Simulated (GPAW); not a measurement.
Records of electronic-structure calculations. Some values are withheld and marked by numbers in brackets.

Screening of a field by 1T-SnI2 monolayer. The cell holds 3 atoms: 2 I and 1 Sn. Cell: a = 4.562 Å, b = 4.562 Å, c = 21.709 Å, α = 90.0°, β = 90.0°, γ = 120.0°. Vacuum lies along c. The calculation used GPAW, PAW setups; slab in vacuum (and 2 further levels or steps) in GPAW 26.7.0, with mode pw, cutoff 400 eV, PBE, k mesh (9, 9), fermi-dirac smearing, smearing width 0.05 eV, nbands 200, dipole on, probe 6.8 Å, vac 9 Å in one of its runs. The work function, both faces (Fermi level placed in the gap by the smearing) is 4.88 eV, the ionisation energy from the upper face (highest filled level on the mesh) is 5.99 eV and the electron affinity from the upper face (lowest empty Kohn-Sham level on the mesh) is 3.94 eV. The dipole along the normal is -2.0e-5 e Å, near the numerical noise, the induced dipole per field is [1] and the out-of-plane polarisability per area, α/(ε0 A) is 5.66 Å. It took 10 runs, 21 min in all on 1 thread of AMD EPYC 7R13 (Zen 3), shared host (the runs of this entry). The layer's cell and atoms come from the relaxation; spin-orbit coupling and temperature are left out.

```xyz
3
Lattice="4.5624 0.0000 0.0000 -2.2812 3.9511 0.0000 0.0000 0.0000 21.7089" Properties=species:S:1:pos:R:3
I     2.2812    1.3170    9.0000
Sn    0.0000    0.0000   10.8544
I     0.0000    2.6341   12.7089
```

Q: Give the missing entries.

[1] induced dipole per field (1T-SnI2 monolayer): 0.564 e Å per V/Å. The field induces 0.564 e Å per V/Å, a polarisable thickness α/(ε0 A) of 5.66 Å beside 3.71 Å between the outermost nuclei. A perfect conductor would give the distance between its two image planes; a dielectric of thickness t gives t(1 - 1/ε).

[Logs are printed without paths, hosts, clocks, repeated set-up lines and the standing remarks that a program may print on its own settings, such as how far it seeks lower states.]

[Hosts, paths, dates, database ids (printed as entryN), source tags and the programs' standing remarks are cut or masked in the printed files.]
